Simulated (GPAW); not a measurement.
# 1T-BiSBr monolayer: dipole along the normal against field, fitted and tested on a withheld row

System: 1T-BiSBr monolayer, 1 Br, 1 Bi and 1 S in the cell. Cell as run: a = 4.104, b = 4.104, c = 17.356 Å, angles 90.0, 90.0, 120.0°, 3 atoms. From the study “Screening of a field by 1T-BiSBr monolayer”.

Method: GPAW, PAW setups; layer in a repeated cell with vacuum, relaxation of atoms and in-plane cell; induced dipole against applied field (GPAW 26.7.0). Settings shared by all rows: cutoff 400 eV. The levels nearest the Fermi level on the mesh lie 1.76 eV apart, so the slab is gapped there: the smearing puts the Fermi level inside the gap, and from either face the ionisation energy is the work function plus 0.93 eV. Both are Kohn-Sham levels on the mesh, and semilocal gaps are too small, so the affinity tends to come out too large and the ionisation energy too small. The layer's cell and atoms come from the relaxation; spin-orbit coupling and temperature are left out.

Results; the value marked ? is withheld:

| field (V/Å) | dipole along the normal (e·Å) |
| --- | --- |
| -0.2 | -0.0790 |
| -0.1 | -0.0386 |
| -0.05 | -0.0185 |
| 0 | 0.0016 |
| 0.05 | 0.0219 |
| 0.1 | 0.0420 |
| 0.2 | ? |
| 0.3 | 0.1227 |

**Question.** Fit the rows given and predict the dipole along the normal at field = 0.2 V/Å.

**Law.** In a weak field the induced dipole is proportional to the field, so the points should lie on a straight line whose intercept is the permanent dipole. In symbols, p = c0 + c1 F, with dipole along the normal in e·Å.

**Fit.** Least squares on 7 rows: the means are 0.0142857 for F and 0.00744286 for the value; the sums about the means are Sxx = 0.153571 and Sxy = 0.0619457. So c1 = Sxy/Sxx = 0.403367 and c0 = 0.00744286 − c1 × 0.0142857 = 0.0016805.

| field (V/Å) | computed | fit | computed − fit |
| --- | --- | --- | --- |
| -0.2 | -0.0790 | -0.07899 | -0.00001 |
| -0.1 | -0.0386 | -0.03866 | 0.00006 |
| -0.05 | -0.0185 | -0.01849 | -0.00001 |
| 0 | 0.0016 | 0.00168 | -0.00008 |
| 0.05 | 0.0219 | 0.02185 | 0.00005 |
| 0.1 | 0.0420 | 0.04202 | -0.00002 |
| 0.3 | 0.1227 | 0.12269 | 0.00001 |

The slope, 0.403 e Å²/V, is the response of the cell; times 14.40 eV Å it is a polarisability volume α of 5.81 Å³. Over the cell's area of 14.58 Å², 4πα/A = 5 Å, which in a slab model is d (1 − 1/ε).

**Prediction.** At field = 0.2 V/Å the law predicts 0.08235 e·Å. The computed value is 0.0823 e·Å, within one unit of its last digit of the prediction. The row lies between fitted rows, so this is an interpolation. The miss is of the size of the rounding of the printed values.

Wall times in the study that this comes from, which may hold more runs than are used here (GPAW, whole script, PBE, BiSBr, 3 atoms, k-mesh 9×9, cutoff 400 eV): 8 runs, 18 to 57 s each, on 1 thread of Arm Neoverse V2, shared host.

[Hosts, paths, dates, database ids (printed as entryN), source tags and the programs' standing remarks are cut or masked in the printed files.]
